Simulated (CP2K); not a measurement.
# Core excitations of acetamide

Wanted: line positions and strengths at the C K and O K edges of acetamide.

Calculated with CP2K 2026.2; linear-response TDDFT with core-valence separation, all-electron GAPW.

**1. The structure**

Bond lengths: C1–C2 1.502 Å, C2–N3 1.362 Å, C2–O4 1.225 Å, C1–H5 1.093 Å, C1–H6 1.094 Å, C1–H7 1.093 Å, N3–H8 1.012 Å, N3–H9 1.010 Å. Angles: C1–C2–N3 115.5°, C1–C2–O4 123.2°, N3–C2–O4 121.2°, C2–C1–H5 109.1°, C2–C1–H6 111.6°, C2–C1–H7 109.1°, H5–C1–H6 108.7°, H5–C1–H7 109.8°, H6–C1–H7 108.5°, C2–N3–H8 116.9°, C2–N3–H9 122.7°, H8–N3–H9 118.3°.

**2. Relaxing the start structure**

The start structure is a rough guess, built from the bonding pattern.

File run.inp:

```
&GLOBAL
  PROJECT mol
  RUN_TYPE GEO_OPT
  PRINT_LEVEL LOW
  PREFERRED_DIAG_LIBRARY SCALAPACK
&END GLOBAL
&MOTION
  &GEO_OPT
    OPTIMIZER BFGS
    MAX_ITER 60
    MAX_FORCE 6.0E-4
    MAX_DR 6.0E-3
    RMS_DR 3.0E-3
  &END GEO_OPT
&END MOTION
&FORCE_EVAL
  &DFT
    BASIS_SET_FILE_NAME BASIS_MOLOPT_UZH
    POTENTIAL_FILE_NAME POTENTIAL_UZH
    CHARGE 0
    &MGRID
      CUTOFF 320
      REL_CUTOFF 40
    &END MGRID
    &SCF
      EPS_SCF 1.0E-6
      MAX_SCF 60
    &END SCF
    &XC
      &XC_FUNCTIONAL PBE
      &END XC_FUNCTIONAL
    &END XC
  &END DFT
  &SUBSYS
    &CELL
      ABC 11 11 11
      PERIODIC XYZ
    &END CELL
    &TOPOLOGY
      &CENTER_COORDINATES
      &END CENTER_COORDINATES
    &END TOPOLOGY
    &COORD
      C    -1.066400   -0.179200   -0.238500
      C     0.167100    0.067600    0.582200
      N     1.311300    0.275300   -0.126300
      O     0.165800    0.087300    1.807100
      H    -1.436200   -1.187400   -0.034300
      H    -0.861600   -0.090200   -1.309100
      H    -1.828400    0.557000    0.031100
      H     2.166700    0.378900    0.404500
      H     1.381700    0.090700   -1.116700
    &END COORD
    &KIND C
      BASIS_SET TZV2P-MOLOPT-PBE-GTH-q4
      POTENTIAL GTH-PBE-q4
    &END KIND
    &KIND N
      BASIS_SET TZV2P-MOLOPT-PBE-GTH-q5
      POTENTIAL GTH-PBE-q5
    &END KIND
    &KIND O
      BASIS_SET TZV2P-MOLOPT-PBE-GTH-q6
      POTENTIAL GTH-PBE-q6
    &END KIND
    &KIND H
      BASIS_SET TZV2P-MOLOPT-PBE-GTH-q1
      POTENTIAL GTH-PBE-q1
    &END KIND
  &END SUBSYS
&END FORCE_EVAL
```

On the command line:

```sh
OMP_NUM_THREADS=2 cp2k.psmp -i run.inp -o run.out
```

Numbers of over 12 decimals in the logs are rounded to 6 here.

Log:

```text
 [... set-up and first SCF ...]
    15 DIIS/Diag.  0.75E-06    1.1     0.00000058       -40.3440116682 -3.09E-12
  *** SCF run converged in    15 steps ***
  Electronic density on regular grids:        -23.9999999563        0.0000000437
  Core density on regular grids:               23.9999999987       -0.0000000013
  Total charge density on r-space grids:        0.0000000423
  Total charge density g-space grids:           0.0000000423
  Overlap energy of the core charge distribution:               1.45244e-06
[...]
Total charge density on r-space grids:        0.0000000894
  Total charge density g-space grids:           0.0000000894
  Overlap energy of the core charge distribution:               1.27527e-06
  Self energy of the core charge distribution:               -100.084128
  Core Hamiltonian energy:                                     30.070448
  Hartree energy:                                              40.986990
  Exchange-correlation energy:                                -11.318668
  Total energy:                                               -40.345356
 ENERGY| Total FORCE_EVAL ( QS ) energy [hartree]            -40.345356
```

Elapsed: 4.2 min, on 2 threads of Arm Neoverse N1, shared host; peak memory 0.72 GiB.

The optimisation converged. Bond lengths (Å): C1–C2 1.519, C2–N3 1.372, C2–O4 1.233, C–H 1.097, N–H 1.012 to 1.014.

**3. C K edge, PBEh(45%), aug-cc-pVDZ**

One atom of each bonding pattern is excited: C1 (bonded to C and 3 H) and C2 (bonded to C, N and O).

File run.inp:

```
&GLOBAL
  PROJECT mol
  RUN_TYPE ENERGY
  PRINT_LEVEL LOW
  PREFERRED_DIAG_LIBRARY SCALAPACK
&END GLOBAL
&FORCE_EVAL
  &DFT
    BASIS_SET_FILE_NAME EMSL_BASIS_SETS
    POTENTIAL_FILE_NAME POTENTIAL
    AUTO_BASIS RI_XAS MEDIUM
    CHARGE 0
    &MGRID
      CUTOFF 300
      REL_CUTOFF 50
      NGRIDS 5
    &END MGRID
    &QS
      METHOD GAPW
    &END QS
    &POISSON
      PERIODIC NONE
      PSOLVER WAVELET
    &END POISSON
    &SCF
      SCF_GUESS ATOMIC
      EPS_SCF 1.0E-07
      MAX_SCF 60
    &END SCF
    &XC
      &XC_FUNCTIONAL
        &HYB_GGA_XC_PBEH
          _BETA 0.45
        &END HYB_GGA_XC_PBEH
      &END XC_FUNCTIONAL
      &HF
        FRACTION 0.45
        &MEMORY
          MAX_MEMORY 3000
        &END MEMORY
      &END HF
    &END XC
    &XAS_TDP
      &DONOR_STATES
        DEFINE_EXCITED BY_INDEX
        ATOM_LIST 1 2
        STATE_TYPES 1s 1s
        N_SEARCH 4
        LOCALIZE
      &END DONOR_STATES
      TAMM_DANCOFF T
      N_EXCITED 30
      GRID C 150 200
      &KERNEL
        RI_REGION 3
        &XC_FUNCTIONAL
          &HYB_GGA_XC_PBEH
            _BETA 0.45
          &END HYB_GGA_XC_PBEH
        &END XC_FUNCTIONAL
        &EXACT_EXCHANGE
          FRACTION 0.45
        &END EXACT_EXCHANGE
      &END KERNEL
    &END XAS_TDP
    &LOCALIZE
    &END LOCALIZE
  &END DFT
  &SUBSYS
    &CELL
      ABC 13 13 13
      PERIODIC NONE
    &END CELL
    &TOPOLOGY
      &CENTER_COORDINATES
      &END CENTER_COORDINATES
    &END TOPOLOGY
    &COORD
      C    -1.064768   -0.188782   -0.260850
      C     0.173567    0.048029    0.587154
      N     1.340647    0.246512   -0.106664
      O     0.143050    0.062743    1.820108
      H    -1.456831   -1.189337   -0.038045
      H    -0.886039   -0.106908   -1.340193
      H    -1.832994    0.537066    0.032654
      H     2.195379    0.380408    0.422594
      H     1.387989    0.210270   -1.116757
    &END COORD
    &KIND C
      BASIS_SET aug-cc-pVDZ
      POTENTIAL ALL
    &END KIND
    &KIND N
      BASIS_SET aug-cc-pVDZ
      POTENTIAL ALL
    &END KIND
    &KIND O
      BASIS_SET aug-cc-pVDZ
      POTENTIAL ALL
    &END KIND
    &KIND H
      BASIS_SET aug-cc-pVDZ
      POTENTIAL ALL
    &END KIND
  &END SUBSYS
&END FORCE_EVAL
```

Log:

```text
[banner, memory and clock lines left out]
 [... set-up lines ...]
 [... banner ...]
 TOTAL NUMBERS AND MAXIMUM NUMBERS
  Total number of            - Atomic kinds:                                   4
                             - Atoms:                                          9
                             - Shell sets:                                    57
                             - Shells:                                        61
                             - Primitive Cartesian functions:                103
                             - Cartesian basis functions:                    145
                             - Spherical basis functions:                    137
  Maximum angular momentum of the orbital basis functions:                     2
 SCF PARAMETERS         Density guess:                                    ATOMIC
                        max_scf:                                              60
                        max_scf_history:                                       0
                        max_diis:                                              4
                        eps_scf:                                        1.00E-07
                        eps_scf_history:                                0.00E+00
                        eps_diis:                                       1.00E-01
                        eps_eigval:                                     1.00E-05
                        level_shift [a.u.]:                             0.000000
                        Mixing method:                           DIRECT_P_MIXING
                        No outer SCF
 Extrapolation method: initial_guess
 Number of electrons:                                                         32
 Number of occupied orbitals:                                                 16
 Number of molecular orbitals:                                                16
 Number of orbital functions:                                                137
 Number of independent orbital functions:                                    137
 SCF WAVEFUNCTION OPTIMIZATION
  Step     Update method      Time    Convergence         Total energy    Change
     1 P_Mix/Diag. 0.40E+00   13.1     0.38944469      -209.8880880051 -2.10E+02
     2 P_Mix/Diag. 0.40E+00    3.9     0.25137212      -209.4027339886  4.85E-01
     3 P_Mix/Diag. 0.40E+00    3.9     0.16302526      -209.1969530582  2.06E-01
     4 P_Mix/Diag. 0.40E+00    3.9     0.10566884      -209.1073771429  8.96E-02
     5 P_Mix/Diag. 0.40E+00    3.9     0.06814026      -209.0663001642  4.11E-02
     6 DIIS/Diag.  0.48E-02    3.9     0.04903831      -209.0463609597  1.99E-02
     7 DIIS/Diag.  0.16E-02    3.8     0.00029842      -209.0234823320  2.29E-02
     8 DIIS/Diag.  0.16E-02    3.9     0.00175862      -209.0234813385  9.93E-07
     9 DIIS/Diag.  0.18E-02    3.8     0.00113370      -209.0234859181 -4.58E-06
    10 DIIS/Diag.  0.84E-04    3.8     0.00008775      -209.0234874120 -1.49E-06
    11 DIIS/Diag.  0.22E-04    3.8     0.00001098      -209.0234874250 -1.30E-08
    12 DIIS/Diag.  0.99E-05    3.8     0.00000464      -209.0234874253 -3.69E-10
    13 DIIS/Diag.  0.59E-05    3.7     0.00000281      -209.0234874254 -7.51E-11
    14 DIIS/Diag.  0.23E-05    3.7     0.00000094      -209.0234874254 -1.24E-11
    15 DIIS/Diag.  0.13E-05    3.8     0.00000039      -209.0234874254 -1.53E-12
    16 DIIS/Diag.  0.12E-06    3.8     0.00000006      -209.0234874254 -1.17E-12
  *** SCF run converged in    16 steps ***
  Electronic density on regular grids:        -24.5225406919        7.4774593081
  Core density on regular grids:               32.0000000000       -0.0000000000
  Hard and soft densities (Lebedev):         -151.8782446997     -144.4007850921
  Total Rho_soft + Rho1_hard - Rho1_soft      -32.0000002995
  Total charge density (r-space):              -0.0000002995
  Total Rho_soft + Rho0_soft (g-space):        -0.0000003561
  Overlap energy of the core charge distribution:               3.8558e-06
  Self energy of the core charge distribution:               -185.987560
  Core Hamiltonian energy:                                    -26.065686
  Hartree energy:                                              64.047114
  Exchange-correlation energy:                                 -6.874165
  Hartree-Fock Exchange energy:                               -12.129101
  GAPW| Exc from hard and soft atomic rho1:                    -8.974236
  GAPW| local Eh = 1 center integrals:                        -33.039857
  Total energy:                                              -209.023487
  !===========================================================================!
  !                              XAS TDP                                      !
  !    Starting TDDFPT driven X-rays absorption spectroscopy calculations     !
  !===========================================================================!
  # Create and initialize the XAS_TDP environment
 LOCALIZE| The spread relative to a set of orbitals is computed
 LOCALIZE| Orbitals to be localized: Those with index between          1 and        4
 LOCALIZE| Spread defined by the Berry phase operator
 LOCALIZE| Optimal unitary transformation generated by Jacobi algorithm
  XAS_TDP| Reference calculation: Restricted Closed-Shell Kohn-Sham
  XAS_TDP| Tamm-Dancoff Approximation (TDA): On
  XAS_TDP| Transition Dipole Representation: VELOCITY
  XAS_TDP| EPS_PGF_XAS: 1.0E-05 (= EPS_PGF_ORB)
  XAS_TDP| EPS_FILTER: 1.0E-10
  XAS_TDP| Radial Grid(s) Info: Kind,  na,  nr
                                   C, 150, 200
  XAS_TDP| RI Region's Radius:  3.00 Ang
  XAS_TDP| XC Kernel Functional(s) used for the kernel:
 [... set-up lines ...]
  XAS_TDP| Exact Exchange Kernel: Yes
  EXACT_EXCHANGE| Scale: 0.450
  EXACT_EXCHANGE| Potential : Coulomb
  EXACT_EXCHANGE| EPS_SCREENING: 1.0E-08
  XAS_TDP| Overlap matrix occupation:  1.00
  # Localizing core orbitals for better identification
    Spread Functional     sum_in -w_i ln(|z_in|^2)    sum_in w_i(1-|z_in|^2)
                          sum_in w_i(1-|z_in|^2)/n
    Initial Spread (Berry) :                 0.3212524591        0.3209553907
                                             0.0802388477
    Localization by iterative Jacobi rotation
    Localization  for spin   1 converged in      1 iterations
    Spread Functional     sum_in -w_i ln(|z_in|^2)    sum_in w_i(1-|z_in|^2)
                          sum_in w_i(1-|z_in|^2)/n
    Total Spread (Berry) :                   0.3212106607        0.3209136820
                                             0.0802284205
  # Diagonalize localized MOs wrt the KS matrix in the subspace of each excited
    atom for better donor state identification.
  # Assign the relevant subset of the    4  lowest energy MOs to excited atoms
                    Associated    Associated        Distance to   MO spread (Ang^2)
  Spin  MO index    atom index     atom kind    MO center (Ang)   -w_i ln(|z_ij|^2)
     1         3             2             C          8.220E-05           2.755E-02
     1         4             1             C          4.779E-06           2.757E-02
  # Integrating the xc kernel on the atomic grids ...
      Excited atom, natoms in RI_REGION:
                 1                    8
                 2                    9
  # Computing the RI 3-center Coulomb integrals ...
  # Computing the RI 3-center Exchange integrals for batch    1(/   1) of 2 atoms of kind: C
  # Start of calculations for donor state of type 1s for atom   1 of kind C
    The following localized MO(s) have been associated with the donor state(s)
    based on the overlap with the components of a minimal STO basis:
                                             Spin   MO index     overlap(sum)
                                                1          4          0.99204
    The next best overlap for spin 1 is 0.00000 for MO with index    1
    Mulliken population analysis retricted to the associated MO(s) yields:
                                                  Spin  MO index     charge
                                                     1         4      0.992
    Calculations done:
    First singlet XAS excitation energy (eV):                283.816102
  # Start of calculations for donor state of type 1s for atom   2 of kind C
    The following localized MO(s) have been associated with the donor state(s)
    based on the overlap with the components of a minimal STO basis:
                                             Spin   MO index     overlap(sum)
                                                1          3          0.99662
    The next best overlap for spin 1 is 0.00000 for MO with index    1
    Mulliken population analysis retricted to the associated MO(s) yields:
                                                  Spin  MO index     charge
                                                     1         3      0.997
    Calculations done:
    First singlet XAS excitation energy (eV):                283.336124
  !===========================================================================!
  !     End of TDDFPT driven X-rays absorption spectroscopy calculations      !
  !===========================================================================!
 ENERGY| Total FORCE_EVAL ( QS ) energy [hartree]           -209.023487
```

Run time: 87 s. Hardware: 2 threads; peak memory 1.5 GiB.

137 basis functions. The leading line of an atom is its first one with 35 % of the strongest within 2.5 eV of its lowest line over the strength cut. The first lines with a strength over 0.0015, states within 0.01 eV together:

```
                     atom  energy (eV)  states  strength, one atom
 C1 (bonded to C and 3 H)       283.82       2              0.0099
                                284.64       1              0.0195
                                285.15       1              0.0055
                                285.26       1              0.0161
                                285.63       1              0.0061
                                286.23       1              0.0044
                                286.50       1              0.0046
C2 (bonded to C, N and O)       283.34       1              0.0757
                                287.99       1              0.0023
                                288.69       1              0.0084
                                289.04       1              0.0042
                                290.12       1              0.0050
                                290.18       1              0.0029
                                290.59       1              0.0028
```

On this uncorrected scale the thresholds (GW2X ionisation energy less its shift, from the run below) lie at C1 286.2 and C2 289.0 eV; lines above them are discretised continuum.

Broadened with Gaussians of full width 0.5 eV, alike atoms added (oscillator strength per eV; rows of zeros left out):

```
E (eV)    sum     C1     C2
282.75  0.003  0.000  0.003
283.00  0.041  0.000  0.041
283.25  0.131  0.001  0.131
283.50  0.112  0.006  0.105
283.75  0.039  0.018  0.022
284.00  0.014  0.013  0.001
284.25  0.009  0.009  0.000
284.50  0.029  0.029  0.000
284.75  0.036  0.036  0.000
285.00  0.031  0.031  0.000
285.25  0.042  0.042  0.000
285.50  0.028  0.028  0.000
285.75  0.013  0.013  0.000
286.00  0.008  0.008  0.000
286.25  0.015  0.015  0.000
286.50  0.020  0.020  0.000
286.75  0.022  0.021  0.001
287.00  0.034  0.033  0.001
287.25  0.047  0.046  0.001
287.50  0.057  0.057  0.000
287.75  0.040  0.037  0.003
288.00  0.017  0.011  0.006
288.25  0.020  0.014  0.005
288.50  0.028  0.016  0.012
288.75  0.024  0.006  0.018
289.00  0.017  0.004  0.013
289.25  0.017  0.011  0.006
289.50  0.020  0.016  0.005
289.75  0.013  0.007  0.006
290.00  0.019  0.006  0.013
290.25  0.029  0.014  0.015
290.50  0.031  0.012  0.019
290.75  0.039  0.005  0.034
291.00  0.029  0.002  0.027
291.25  0.017  0.004  0.013
291.50  0.015  0.005  0.009
291.75  0.018  0.008  0.010
292.00  0.025  0.010  0.014
292.25  0.033  0.015  0.018
292.50  0.024  0.015  0.009
292.75  0.009  0.007  0.002
293.00  0.010  0.007  0.003
```

**4. GW2X correction, C K edge**

Changed: GW2X switched on. The orbitals of the earlier run with this functional and basis are copied in, so most of the SCF is skipped.

Edit run.inp of step 3 so:

```diff
@@ -25,3 +25,3 @@
     &SCF
-      SCF_GUESS ATOMIC
+      SCF_GUESS RESTART
       EPS_SCF 1.0E-07
@@ -64,2 +64,4 @@
       &END KERNEL
+      &GW2X
+      &END GW2X
     &END XAS_TDP
```

Log:

```text
 [... SCF ...]
 Total energy:                                              -209.023487
 [...]
  # Start of calculations for donor state of type 1s for atom   1 of kind C
    The following localized MO(s) have been associated with the donor state(s)
    based on the overlap with the components of a minimal STO basis:
                                             Spin   MO index     overlap(sum)
                                                1          4          0.99204
    The next best overlap for spin 1 is 0.00000 for MO with index    1
    Mulliken population analysis retricted to the associated MO(s) yields:
                                                  Spin  MO index     charge
                                                     1         4      0.992
    - GW2X correction for donor MO with spin  1 and MO index    4:
                             iteration                convergence (eV)
                                     1                       11.316174
                                     2                        1.282481
                                     3                        0.008100
      Final GW2X shift for this donor MO (eV):   6.485532
    Calculations done:
    First singlet XAS excitation energy (eV):                290.301634
    Ionization potentials for XPS (GW2X):                    292.655457
  # Start of calculations for donor state of type 1s for atom   2 of kind C
    The following localized MO(s) have been associated with the donor state(s)
    based on the overlap with the components of a minimal STO basis:
                                             Spin   MO index     overlap(sum)
                                                1          3          0.99662
    The next best overlap for spin 1 is 0.00000 for MO with index    1
    Mulliken population analysis retricted to the associated MO(s) yields:
                                                  Spin  MO index     charge
                                                     1         3      0.997
    - GW2X correction for donor MO with spin  1 and MO index    3:
                             iteration                convergence (eV)
                                     1                       11.203464
                                     2                        1.197234
                                     3                        0.006756
      Final GW2X shift for this donor MO (eV):   6.684786
    Calculations done:
    First singlet XAS excitation energy (eV):                290.020910
    Ionization potentials for XPS (GW2X):                    295.717725
  !===========================================================================!
  !     End of TDDFPT driven X-rays absorption spectroscopy calculations      !
  !===========================================================================!
 ENERGY| Total FORCE_EVAL ( QS ) energy [hartree]           -207.999542
```

Elapsed: 32 s, on 2 threads; peak memory 1.4 GiB; 53 s of CPU time.

The closing ENERGY line (-208.000 Ha) differs from the SCF total energy (-209.023 Ha); it is printed after the GW2X step and isn't used here.

Against PBEh(45%) in aug-cc-pVDZ, the leading lines move by +6.48 eV (C1, to 290.30) and +6.68 eV (C2, to 290.02).

```
atom  GW2X shift (eV)  core ionisation energy (eV)  leading line (eV)  term value (eV)
  C1             6.49                       292.66             290.30             2.36
  C2             6.68                       295.72             290.02             5.70
```

(Continued in part 2 of 2.)

[Banner, clock and machine lines of the logs are left out without a mark of their own.]

[Logs are printed without paths, hosts, clocks, repeated set-up lines and the standing remarks that a program may print on its own settings, such as how far it seeks lower states.]

[Hosts, paths, dates, database ids (printed as entryN), source tags and the programs' standing remarks are cut or masked in the printed files.]
